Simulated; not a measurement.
Related calculations, starting from C3N4 (graphitic carbon nitride, triazine, flat).

The cell holds 7 atoms: 3 C and 4 N. Its edges and angles: a = 4.782 Å, b = 4.782 Å, c = 23.200 Å, α = 90.0°, β = 90.0°, γ = 120.0°. Vacuum lies along c.

```
C N
1.0
     4.78167    0.00000    0.00000
    -2.39083    4.14105    0.00000
     0.00000    0.00000   23.20000
C N
3 4
Direct
  0.18652 0.84326 0.50000
  0.65674 0.31348 0.50000
  0.65674 0.84326 0.50000
  0.33680 0.16320 0.50000
  0.33680 0.67361 0.50000
  0.82639 0.16320 0.50000
  0.83333 0.66667 0.50000
```

The structure was relaxed with PBE. The runs that relaxed it are not among those shown.

G0W0 on PBE, 3×3×1 mesh, PAW set soft_1 files, bands and screening cutoff raised together. Program: an electronic-structure code.

| run | 1000 / bands | G0W0 gap (eV) |
| --- | --- | --- |
| 1020 bands, 97.5 eV | 0.9804 | 4.178 |
| 270 bands, 39 eV | 3.704 | 4.384 |
| 105 bands, 19.5 eV | 9.524 | 4.994 |

Question: Fit the values against 1000 / bands by a straight line and predict the withheld run, 562 bands, 65 eV (1000 / bands = 1.779). How good is the prediction?

Least squares: the means are x = 4.736 and y = 4.519 eV; Σ(x − x̄)(y − ȳ) = 3.697 and Σ(x − x̄)² = 38.09, so the slope is 0.09704.

G0W0: 4.059 +0.0970 x eV, with an r.m.s. residual of 0.025 eV. It predicts 4.232 eV; the run gave 4.208 eV, a miss of −0.024 eV, 3 % of the range of the series. The prediction is good.

With all rows in place the slope between neighbours lies between +0.03767 and +0.1049, so the series is no line and its intercept is not to be trusted; the two rows nearest to it give 4.141 eV.

Limits: not at the basis limit; coarse mesh for a sheet.

Wall times in the study that this comes from, which may hold more runs than are used here (G0W0, PBE, C3N4, 7 atoms, k-mesh 3×3×1, cutoff 420 eV, contour deformation), all on 4 threads of Arm Neoverse V1, shared host:

| empty bands | screening cutoff | wall time |
| --- | --- | --- |
| 546 | 65 eV | 1.8 min |
| 254 | 39 eV | 31 s |
| 89 | 19.5 eV | 8.6 s |
| 1004 | 97.5 eV | 6.2 min |

[Paths, hosts, dates, memory and timing lines, banners, echoed tables and standing remarks are left out of the program output.]

[Logs are printed without paths, hosts, clocks, repeated set-up lines and the standing remarks that a program may print on its own settings, such as how far it seeks lower states.]

[Runs of the session that timed out or met a known fault of the program may be left out.]

[Cells called generated may have been cut or substituted from an entry of the Crystallography Open Database or the Materials Project.]

[Hosts, paths, dates, database ids (printed as entryN), source tags and the programs' standing remarks are cut or masked in the printed files.]
